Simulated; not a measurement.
# Calculated records

**Ta3TlB, from a guessed structure to a relaxed one**

It takes space group Pm-3m (No. 221, cubic). Conventional cell: a = 4.363 Å, b = 4.363 Å, c = 4.363 Å, α = 90.00°, β = 90.00°, γ = 90.00°. Nearest to Tl lie 12 Ta at 3.09 Å. Nearest to Ta lie 2 B at 2.18 Å and 8 Ta at 3.09 Å and 4 Tl at 3.09 Å. Nearest to B lie 6 Ta at 2.18 Å. Farther neighbours are not listed.

```
method               : DFT, PBEsol, plane-wave PAW, files of the set soft_1, scalar-relativistic, no spin, cell and ions relaxed at zero pressure; PAW set soft_1 (and 1 further level or step)
program              : unnamed code
settings of one run  : cutoff 420 eV, 6×6×6 k-mesh, Fermi-Dirac occupations, smearing width 0.05 eV, PAW set soft 1
cost                 : 2 runs, 7.6 s in all on 4 threads of AMD EPYC 7B13 (Zen 3), shared host (the runs of this entry)
notes                : Bands cross the Fermi level, so it is a metal or semimetal at this level. The electron count is odd, which forces that without spin polarisation or a larger cell. Spin-orbit coupling is left out, which can matter for elements this heavy. The runs have no spin, and magnetism wasn’t tested.
space group, relaxed : Pm-3m
conventional cell    : a = 4.363, b = 4.363, c = 4.363 Å; α = 90.0°, β = 90.0°, γ = 90.0°
volume per atom      : 16.62 Å³ (guess 16.47)
```

Ta3TlB relaxes to Pm-3m with a = 4.363, b = 4.363 and c = 4.363 Å. The guessed volume was near the relaxed one.

[Logs are printed without paths, hosts, clocks, repeated set-up lines and the standing remarks that a program may print on its own settings, such as how far it seeks lower states.]

[Hosts, paths, dates, database ids (printed as entryN), source tags and the programs' standing remarks are cut or masked in the printed files.]
